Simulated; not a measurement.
# Relaxing random alloy of the tetragonal HfO2-TiO2 line, x = 0.5 (96 atoms), part 2 of 4

How does random alloy of the tetragonal HfO2-TiO2 line, x = 0.5 (96 atoms) relax, and what do bonds, charges and levels look like afterwards?

Kohn-Sham DFT, PBE, PAW (set soft_2), plane waves.

The cell: 16 Ti, 16 Hf and 64 O. The host structure and its lattice constant were typed by rule, without a check against the phase diagram. Spin–orbit coupling is left out.

So far. Step 2 (Single point at the start): The r.m.s. force component of 0.80 eV/Å sets the starting point.

## (3) Cell and atoms relaxed

Cell and atoms are freed together, to release stress as well as forces.

input.yaml

```yaml
crystal:
  lattice:
    - [9.9002, 0.0, 0.0]
    - [0.0, 9.9002, 0.0]
    - [0.0, 0.0, 10.1985]
  atoms:
    [... the 96 atom lines of step 2 ...]
kpoints:
  mp_grid: { grid: [2, 2, 2] }
hamiltonian:
  xc: pbe
scf:
  occupations: { method: fermi_dirac, width: 0.025 }
output:
  forces: true
relax:
  f_tol: 0.04
  max_steps: 150
  cell: {}
```

Run with:

```bash
> dft run input.yaml --threads 5 --pin off --max-ram 76800MiB --backend cuda --events-out ev --progress --plain --runs-dir out
```

Numbers of over 12 decimals in the logs are rounded to 6 here.

The program printed:

```text
[...]
GPU FFT provider: cuFFT
GPU libraries: cuBLAS 13.8.2, cuFFT 12.4.0, cuSOLVER 12.3.4
Crystal: 96 atoms, lattice volume = 999.595 Å³
Basis set: ecut = 420 eV, 19551 PW (Γ), exchange–correlation on 144×144×144 points (8 copies of the dense FFT grid, shifted against one another)
Bands: 596, of which v1, the nominal top of the filled ones, is band 496 counted from 1 (495 counted from 0)
Symmetry: 1 space group operations
[...]
k-points: 8
[...]
GPU buffer pool allocated for 373248 grid points (all kernels)
[...]
SCF iter   1: F=—  HF=-327988.206593 eV  |F-HF|=—  |Δ(HF+E_count)|=         —  Δρ=5.09e-3  dr2=2.07e-1  ethr=1.77e-3  ⟨swp⟩=5.0  Hψ=14523  notcnv=0  defer=277
[...]
SCF iter  11: F=-327988.212600 eV  HF=-327988.212600 eV  |F-HF|=2.75e-8  |Δ(HF+E_count)|=   6.49e-8  Δρ=2.07e-6  dr2=3.31e-8  ethr=1.01e-11  ⟨swp⟩=4.0  Hψ=13686  notcnv=0
SCF 1 converged in 11 iterations: F = -327988.212600 eV  dr2 = 3.31e-8
[...]
relax step   1: F+E_penalty+E_count = -327988.21260008 eV  Δ(F+E_penalty+E_count) = +0.000e0 eV  max|allowed force component| = 2.072e0 eV/Å  Δτ_max = 0.0000 Å  P = +3.008 GPa  Ω = 999.595 Å³  (11 SCF iters, dr2 threshold 1.00e-7 eV, accepted)
[... from here on, the SCF cycles and remarks between the steps are left out ...]
relax step   2: F+E_penalty+E_count = -327992.33271119 eV  Δ(F+E_penalty+E_count) = -4.120e0 eV  max|allowed force component| = 1.128e0 eV/Å  Δτ_max = 0.1453 Å  P = -2.570 GPa  Ω = 1017.155 Å³  energy of the carried Pulay correction = -8.836e-2 eV  (9 SCF iters, dr2 threshold 9.60e-6 eV, accepted)
relax step   3: F+E_penalty+E_count = -327996.18161354 eV  Δ(F+E_penalty+E_count) = -3.849e0 eV  max|allowed force component| = 5.981e-1 eV/Å  Δτ_max = 0.2000 Å  P = -0.682 GPa  Ω = 1030.812 Å³  energy of the carried Pulay correction = -1.560e-1 eV  (10 SCF iters, dr2 threshold 9.60e-6 eV, accepted)
relax step   4: F+E_penalty+E_count = -327997.34962700 eV  Δ(F+E_penalty+E_count) = -1.168e0 eV  max|allowed force component| = 5.048e-1 eV/Å  Δτ_max = 0.2000 Å  P = +0.355 GPa  Ω = 1037.508 Å³  energy of the carried Pulay correction = -1.889e-1 eV  (9 SCF iters, dr2 threshold 9.60e-6 eV, accepted)
relax step   5: F+E_penalty+E_count = -327997.98592210 eV  Δ(F+E_penalty+E_count) = -6.363e-1 eV  max|allowed force component| = 4.879e-1 eV/Å  Δτ_max = 0.2000 Å  P = +0.448 GPa  Ω = 1042.549 Å³  energy of the carried Pulay correction = -2.135e-1 eV  (9 SCF iters, dr2 threshold 9.60e-6 eV, accepted)
relax step   6: F+E_penalty+E_count = -327998.48831947 eV  Δ(F+E_penalty+E_count) = -5.024e-1 eV  max|allowed force component| = 2.791e-1 eV/Å  Δτ_max = 0.2000 Å  P = -0.069 GPa  Ω = 1047.524 Å³  energy of the carried Pulay correction = -2.376e-1 eV  (8 SCF iters, dr2 threshold 9.60e-6 eV, accepted)
relax step   7: F+E_penalty+E_count = -327998.82180259 eV  Δ(F+E_penalty+E_count) = -3.335e-1 eV  max|allowed force component| = 2.079e-1 eV/Å  Δτ_max = 0.2000 Å  P = +0.118 GPa  Ω = 1050.742 Å³  energy of the carried Pulay correction = -2.532e-1 eV  (9 SCF iters, dr2 threshold 4.87e-6 eV, accepted)
relax step   8: F+E_penalty+E_count = -327998.92550544 eV  Δ(F+E_penalty+E_count) = -1.037e-1 eV  max|allowed force component| = 2.657e-1 eV/Å  Δτ_max = 0.2000 Å  P = -0.460 GPa  Ω = 1060.062 Å³  energy of the carried Pulay correction = -2.980e-1 eV  (10 SCF iters, dr2 threshold 2.70e-6 eV, accepted)
relax step   9: F+E_penalty+E_count = -327998.88261714 eV  Δ(F+E_penalty+E_count) = +4.289e-2 eV  max|allowed force component| = 4.832e-1 eV/Å  Δτ_max = 0.1391 Å  P = +0.730 GPa  Ω = 1060.001 Å³  energy of the carried Pulay correction = -2.977e-1 eV  (9 SCF iters, dr2 threshold 4.41e-6 eV, rejected (line search))
relax step  10: F+E_penalty+E_count = -327999.03953641 eV  Δ(F+E_penalty+E_count) = -1.140e-1 eV  max|allowed force component| = 1.412e-1 eV/Å  Δτ_max = 0.0696 Å  P = -0.187 GPa  Ω = 1059.837 Å³  energy of the carried Pulay correction = -2.969e-1 eV  (14 SCF iters, accepted)
relax step  11: F+E_penalty+E_count = -327999.15576758 eV  Δ(F+E_penalty+E_count) = -1.162e-1 eV  max|allowed force component| = 2.294e-1 eV/Å  Δτ_max = 0.0975 Å  P = +0.283 GPa  Ω = 1059.464 Å³  energy of the carried Pulay correction = -2.951e-1 eV  (9 SCF iters, dr2 threshold 1.25e-6 eV, accepted)
relax step  12: F+E_penalty+E_count = -327999.08522176 eV  Δ(F+E_penalty+E_count) = +7.055e-2 eV  max|allowed force component| = 5.696e-1 eV/Å  Δτ_max = 0.1009 Å  P = +0.355 GPa  Ω = 1062.210 Å³  energy of the carried Pulay correction = -3.082e-1 eV  (9 SCF iters, dr2 threshold 3.29e-6 eV, rejected (line search))
relax step  13: F+E_penalty+E_count = -327999.21905581 eV  Δ(F+E_penalty+E_count) = -6.329e-2 eV  max|allowed force component| = 1.203e-1 eV/Å  Δτ_max = 0.0504 Å  P = +0.219 GPa  Ω = 1060.527 Å³  energy of the carried Pulay correction = -3.002e-1 eV  (14 SCF iters, accepted)
[...]
relax step  40: F+E_penalty+E_count = -328001.56193658 eV  Δ(F+E_penalty+E_count) = +2.004e-1 eV  max|allowed force component| = 7.684e-1 eV/Å  Δτ_max = 0.1953 Å  P = -0.102 GPa  Ω = 1098.941 Å³  energy of the carried Pulay correction = -1.578e-1 eV  (9 SCF iters, dr2 threshold 9.55e-6 eV, rejected (line search))
relax step  41: F+E_penalty+E_count = -328002.11485445 eV  Δ(F+E_penalty+E_count) = -3.525e-1 eV  max|allowed force component| = 2.348e-1 eV/Å  Δτ_max = 0.0977 Å  P = +0.210 GPa  Ω = 1093.314 Å³  energy of the carried Pulay correction = -1.257e-1 eV  (14 SCF iters, accepted)
relax step  42: F+E_penalty+E_count = -328002.35289321 eV  Δ(F+E_penalty+E_count) = -2.380e-1 eV  max|allowed force component| = 3.353e-1 eV/Å  Δτ_max = 0.0980 Å  P = -0.252 GPa  Ω = 1101.495 Å³  energy of the carried Pulay correction = -1.725e-1 eV  (9 SCF iters, dr2 threshold 3.45e-6 eV, accepted)
relax step  43: F+E_penalty+E_count = -328002.64119947 eV  Δ(F+E_penalty+E_count) = -2.883e-1 eV  max|allowed force component| = 1.915e-1 eV/Å  Δτ_max = 0.1500 Å  P = -0.062 GPa  Ω = 1104.391 Å³  energy of the carried Pulay correction = -1.898e-1 eV  (9 SCF iters, dr2 threshold 7.02e-6 eV, accepted)
relax step  44: F+E_penalty+E_count = -328002.75165136 eV  Δ(F+E_penalty+E_count) = -1.105e-1 eV  max|allowed force component| = 6.565e-2 eV/Å  Δτ_max = 0.0979 Å  P = +0.037 GPa  Ω = 1104.976 Å³  energy of the carried Pulay correction = -1.933e-1 eV  (9 SCF iters, dr2 threshold 2.29e-6 eV, accepted)
relax step  45: F+E_penalty+E_count = -328002.75424524 eV  Δ(F+E_penalty+E_count) = -2.594e-3 eV  max|allowed force component| = 2.216e-2 eV/Å  Δτ_max = 0.0146 Å  P = -0.012 GPa  Ω = 1105.453 Å³  energy of the carried Pulay correction = -1.962e-1 eV  (8 SCF iters, dr2 threshold 2.69e-7 eV, accepted)
relax step  46: F+E_penalty+E_count = -328003.14831916 eV  Δ(F+E_penalty+E_count) = -3.941e-1 eV  max|allowed force component| = 2.208e-2 eV/Å  Δτ_max = 0.0000 Å  P = +0.297 GPa  Ω = 1105.453 Å³  stress off target by 8.45e-1 GPa  SCF on the basis re-selected at this cell (its energy is not comparable with the rows above)  (9 SCF iters)
relax step  47: F+E_penalty+E_count = -328003.16064743 eV  Δ(F+E_penalty+E_count) = -1.233e-2 eV  max|allowed force component| = 2.281e-2 eV/Å  Δτ_max = 0.0127 Å  P = +0.109 GPa  Ω = 1107.451 Å³  energy of the carried Pulay correction = -9.023e-3 eV  (8 SCF iters, dr2 threshold 1.79e-6 eV, accepted)
relax step  48: F+E_penalty+E_count = -328003.15768415 eV  Δ(F+E_penalty+E_count) = +2.963e-3 eV  max|allowed force component| = 2.378e-2 eV/Å  Δτ_max = 0.0042 Å  P = -0.025 GPa  Ω = 1108.326 Å³  energy of the carried Pulay correction = -1.304e-2 eV  (8 SCF iters, dr2 threshold 7.31e-8 eV, accepted)
relax step  49: F+E_penalty+E_count = -328003.17402228 eV  Δ(F+E_penalty+E_count) = -1.634e-2 eV  max|allowed force component| = 2.378e-2 eV/Å  Δτ_max = 0.0000 Å  P = -0.020 GPa  Ω = 1108.326 Å³  stress off target by 7.46e-2 GPa  SCF on the basis re-selected at this cell (its energy is not comparable with the rows above)  (6 SCF iters)
relax step  50: F+E_penalty+E_count = -328003.17418364 eV  Δ(F+E_penalty+E_count) = -1.614e-4 eV  max|allowed force component| = 8.453e-3 eV/Å  Δτ_max = 0.0043 Å  P = -0.005 GPa  Ω = 1108.361 Å³  energy of the carried Pulay correction = -1.382e-4 eV  (8 SCF iters, dr2 threshold 1.39e-8 eV, accepted)
relax step  51: F+E_penalty+E_count = -328003.17412682 eV  Δ(F+E_penalty+E_count) = +5.682e-5 eV  max|allowed force component| = 8.465e-3 eV/Å  Δτ_max = 0.0000 Å  P = -0.005 GPa  Ω = 1108.361 Å³  stress off target by 1.05e-2 GPa  SCF on the basis re-selected at this cell (its energy is not comparable with the rows above)  (4 SCF iters)
basis re-selected at this cell: Δ(F+E_penalty+E_count) = +5.682e-5 eV, ΔP = -0.000 GPa vs the last step (what re-selecting the basis moved, of the pressure what is left beyond the Pulay correction that the steps carried, after the strain that the cell walked since its last selection, [...]
SCF converged after 4 iterations
Free energy (F): -328003.174127 eV
[...]
Internal energy: -328003.174127 eV  (E = F + TS)
E sigma→0 (E₀):  -328003.174127 eV
Fermi energy:    11.982109 eV
[...]
--- Forces (eV/Å), atoms counted from 1 ---
  atom   1  Ti     0.00846453    -0.00332489     0.00072639
  atom   2  Hf     0.00218124     0.00204922    -0.00112633
  atom   3  O     -0.00113137    -0.00181994     0.00259094
  atom   4  O     -0.00171000    -0.00152821    -0.00044569
  atom   5  O      0.00117803    -0.00062320    -0.00150335
  atom   6  O     -0.00041293    -0.00019472    -0.00113724
  atom   7  Hf    -0.00096631    -0.00208531    -0.00085060
  atom   8  Hf    -0.00142694    -0.00383131     0.00068830
  atom   9  O     -0.00110453     0.00017835    -0.00013509
  atom  10  O      0.00029255     0.00170901     0.00160740
  atom  11  O     -0.00169497     0.00121165    -0.00203877
  atom  12  O     -0.00229218     0.00191326     0.00283049
  atom  13  Ti     0.00478700    -0.00309313     0.00193351
  atom  14  Hf     0.00303715     0.00006046    -0.00016335
[...]
atom  95  O      0.00258575    -0.00284046     0.00186626
  atom  96  O      0.00132738     0.00024040    -0.00117718
  max |Σ_I F_I| component: 4.66e-6 eV/Å
--- Stress (GPa, compression-positive) ---
       -0.008973       0.000972      -0.000660
        0.000972      -0.009656       0.001007
       -0.000660       0.001007       0.002188
  P = ⅓ Tr σ = -0.0055 GPa (-0.055 kbar)
--- Band table (eV; the first three rows and the last of 8) ---
[...]
--- Relaxed structure (47 steps of the walk, 40 accepted, 4 SCFs on fresh bases) ---
  F+E_penalty+E_count = -328003.17412682 eV   max|allowed force component| = 8.465e-3 eV/Å   (the final SCF, on the basis selected at the relaxed cell)
  cell:  # Å, volume = 1108.3605 Å³
    - [10.181147, 0.00309133, -0.010654]
    - [0.00309133, 9.538573, 0.00426769]
    - [-0.010975, 0.00439628, 11.413045]
  atoms:
    - { symbol: Ti, position: [0.253524, 0.375808, 0.158371] }
    - { symbol: Hf, position: [0.252797, 0.118775, 0.410943] }
    - { symbol: O, position: [0.162076, 1.007239, 0.053538] }
    - { symbol: O, position: [0.152283, -0.018825, 0.306985] }
[...]
- { symbol: O, position: [0.584927, 0.776136, 0.696552] }
```

It took 4.5 min on 1 × NVIDIA H100 80GB HBM3 with 5 threads of AMD EPYC 7R13 (Zen 3), shared host; peak memory 1.6 GiB; 13 min of CPU time.

That memory is the host's; the program planned up to 17.4 GiB on the GPU.

The program notes that the band table was not solved further than the SCF left it.

Relaxation path (22 of 51):

```csv
step,energy less that of the first step (eV),largest force component (eV/Å),pressure (GPa),volume (Å³)
1,0.0000,2.0724,3.01,999.60
3,-7.9690,0.5981,-0.68,1030.81
6,-10.2757,0.2791,-0.07,1047.52
8,-10.7129,0.2657,-0.46,1060.06
11,-10.9432,0.2294,0.28,1059.46
13,-11.0065,0.1203,0.22,1060.53
15,-11.1258,0.1597,-0.03,1064.98
18,-11.1793,0.0495,-0.05,1068.12
20,-11.1849,0.0269,-0.01,1068.10
22,-11.1886,0.1087,0.15,1068.12
25,-11.8430,0.0805,0.12,1078.29
27,-11.8487,0.1230,0.03,1083.97
30,-11.8991,0.1242,0.00,1083.35
32,-11.9654,0.6080,0.06,1080.13
34,-12.1943,0.1610,-0.04,1080.41
37,-12.9947,0.2923,0.22,1070.13
39,-13.5498,0.3909,0.13,1086.86
41,-13.9023,0.2348,0.21,1093.31
44,-14.5391,0.0656,0.04,1104.98
46*,-14.9357,0.0221,0.30,1105.45
49*,-14.9614,0.0238,-0.02,1108.33
51*,-14.9615,0.0085,-0.01,1108.36
```

Relaxation steps marked * repeat the geometry before them on a plane-wave basis chosen anew for their cell, so energy and pressure can jump there. Other such steps can lie between the rows shown. Relaxation steps 9, 12, 16, 19, 22, 32, 40 were tried and not accepted.

```csv
cell as run,before,after,change
a (Å),9.900,10.181,+2.8 %
b (Å),9.900,9.539,-3.7 %
c (Å),10.198,11.413,+11.9 %
α (°),90.00,89.95,-0.1 %
β (°),90.00,90.12,+0.1 %
γ (°),90.00,89.96,-0.0 %
volume (Å³/atom),10.41,11.55,+10.9 %
```

The atoms that moved most (Å, as changes of fractional coordinates times the final cell):

```csv
atom,dx,dy,dz,length
O94,-0.544,0.051,0.400,0.677
O51,0.427,0.145,0.494,0.669
O78,0.435,-0.112,-0.482,0.659
O5,0.526,0.075,-0.380,0.654
O64,0.424,-0.112,0.485,0.653
O93,-0.490,-0.030,0.428,0.651
O40,0.512,-0.022,0.401,0.650
O35,-0.474,-0.086,-0.408,0.631
```

The relaxation changed the energy by -156 meV/atom, and atoms moved by 0.52 Å r.m.s., 0.68 Å at most.

## (4) Distances and neighbours after relaxation

Bonds before and after, by the cutoffs listed below:

```csv
pair,bonds before,bonds after,mean before (Å),mean after (Å),spread before (Å),spread after (Å)
O-Hf,128,96,2.175,2.099,0.151,0.067
O-Ti,128,96,2.176,2.015,0.150,0.141
```

Density 6.96 g/cm³, 11.55 Å³ an atom.

g(r), total and by pair (bins of 0.2 Å):

```csv
r (Å),total,O-O,O-Hf,O-Ti,Hf-Hf,Hf-Ti,Ti-Ti
1.80,0.69,0.00,0.00,3.10,0.00,0.00,0.00
2.00,2.38,0.00,5.65,5.04,0.00,0.00,0.00
2.20,1.22,0.00,3.76,1.72,0.00,0.00,0.00
2.40,0.11,0.00,0.00,0.48,0.00,0.00,0.00
2.60,0.31,0.69,0.00,0.00,0.00,0.00,0.00
2.80,2.15,4.83,0.00,0.00,0.00,0.00,0.00
3.00,1.59,3.58,0.00,0.00,0.00,0.00,0.00
3.20,0.85,0.59,0.99,0.82,0.64,1.78,2.68
3.40,0.46,0.14,0.45,0.76,1.87,0.78,1.43
3.60,0.97,0.00,0.89,0.80,4.77,6.09,4.52
3.80,1.08,0.15,1.70,1.56,3.42,2.21,2.42
4.00,0.93,0.87,1.14,1.31,0.00,0.00,0.00
4.20,1.18,1.35,1.21,1.39,0.00,0.00,0.00
4.40,0.60,0.09,0.91,1.11,0.53,1.22,1.09
4.60,0.82,0.12,1.71,1.39,0.99,0.64,0.48
4.80,1.29,1.46,1.24,1.19,0.60,1.27,0.74
5.00,1.73,2.67,1.18,1.01,0.28,0.76,0.13
5.20,0.75,1.34,0.13,0.32,0.26,0.71,0.13
5.40,0.66,0.93,0.54,0.54,0.00,0.06,0.12
5.60,1.07,1.26,1.03,0.98,0.86,0.43,0.65
5.80,1.43,1.33,1.46,1.36,2.27,1.75,2.06
6.00,0.62,0.30,0.75,0.69,1.43,1.28,1.91
6.20,0.81,0.18,1.25,1.38,1.33,1.25,1.42
6.40,1.10,0.88,1.10,1.15,1.52,2.24,1.60
6.60,0.69,1.04,0.24,0.34,1.03,0.80,0.79
6.80,0.71,0.51,1.10,1.00,0.00,0.18,0.15
7.00,1.37,1.57,1.25,1.29,1.42,0.63,1.27
7.20,0.96,0.73,1.41,1.38,0.00,0.13,0.20
```

Bonds by pair of elements; cutoffs follow the first minimum of g(r), held within bounds set by covalent radii, and pairs that aren't listed don't count as bonded:

```csv
pair A-B,cutoff (Å),bonds,mean length (Å),spread (Å),shortest (Å),B about A,A about B
O-Hf,2.82,96,2.10,0.067,2.01,1.5,6
O-Ti,2.68,96,2.02,0.141,1.84,1.5,6
```

How many atoms have how many bonded neighbours:

```csv
element,mean,3,6
Hf,6,0,16
O,3,64,0
Ti,6,0,16
```

Bond angles, per cent of each kind in bins of 5°:

```csv
angle (°),O-Hf-O,O-Ti-O,Hf-O-Ti,Hf-O-Hf,Ti-O-Ti
70–75,1.2,0.8,0.0,0.0,0.0
75–80,14.2,15.0,0.0,0.0,0.0
80–85,9.6,13.3,0.0,0.0,0.0
85–90,20.4,14.6,0.0,0.0,0.0
90–95,10.4,12.9,0.0,0.0,0.0
95–100,16.7,14.2,10.4,10.4,14.6
100–105,3.3,4.6,17.7,20.8,12.5
105–110,4.2,4.2,5.2,2.1,6.2
110–115,0.0,0.4,0.0,0.0,0.0
115–120,0.0,0.0,1.0,0.0,0.0
120–125,0.0,0.0,3.1,29.2,2.1
125–130,0.0,0.0,47.9,33.3,37.5
130–135,0.0,0.0,14.6,4.2,27.1
135–140,0.0,0.0,0.0,0.0,0.0
140–145,0.0,0.0,0.0,0.0,0.0
145–150,0.0,0.0,0.0,0.0,0.0
150–155,0.4,0.8,0.0,0.0,0.0
155–160,3.8,3.8,0.0,0.0,0.0
160–165,5.4,8.3,0.0,0.0,0.0
165–170,9.2,7.1,0.0,0.0,0.0
170–175,1.2,0.0,0.0,0.0,0.0
```

Bond angles (no mean is given where the spread exceeds 20°):

```csv
angle,count,mean (°),spread (°)
O-Hf-O,240,-,-
O-Ti-O,240,-,-
Hf-O-Ti,96,120,12.8
Hf-O-Hf,48,117,11.5
Ti-O-Ti,48,120,13.3
```

Rings of the network by King's shortest-path rule, up to 12 atoms, one path for each pair of neighbours; H, halogens, alkali and alkaline-earth atoms are left out, and the last column divides by all other atoms, bonded or not:

```csv
ring size (atoms),rings,per network atom
4,32,0.333
6,128,1.33
8,122,1.27
```

First main peaks of g(r), for some of the pairs, lie near 2.88 Å (O-O), 2.10 Å (O-Hf) and 1.94 Å (O-Ti). Counting bonds as in the table, all Hf atoms have 6, all O atoms have 3 and all Ti atoms have 6 bonded neighbours. Rings of 6 atoms are the most common (45 % of those counted); sizes run from 4 to 8.

[end of part 2 of 4]

[Logs are printed without paths, hosts, clocks, repeated set-up lines and the standing remarks that a program may print on its own settings, such as how far it seeks lower states.]

[Hosts, paths, dates, database ids (printed as entryN), source tags and the programs' standing remarks are cut or masked in the printed files.]
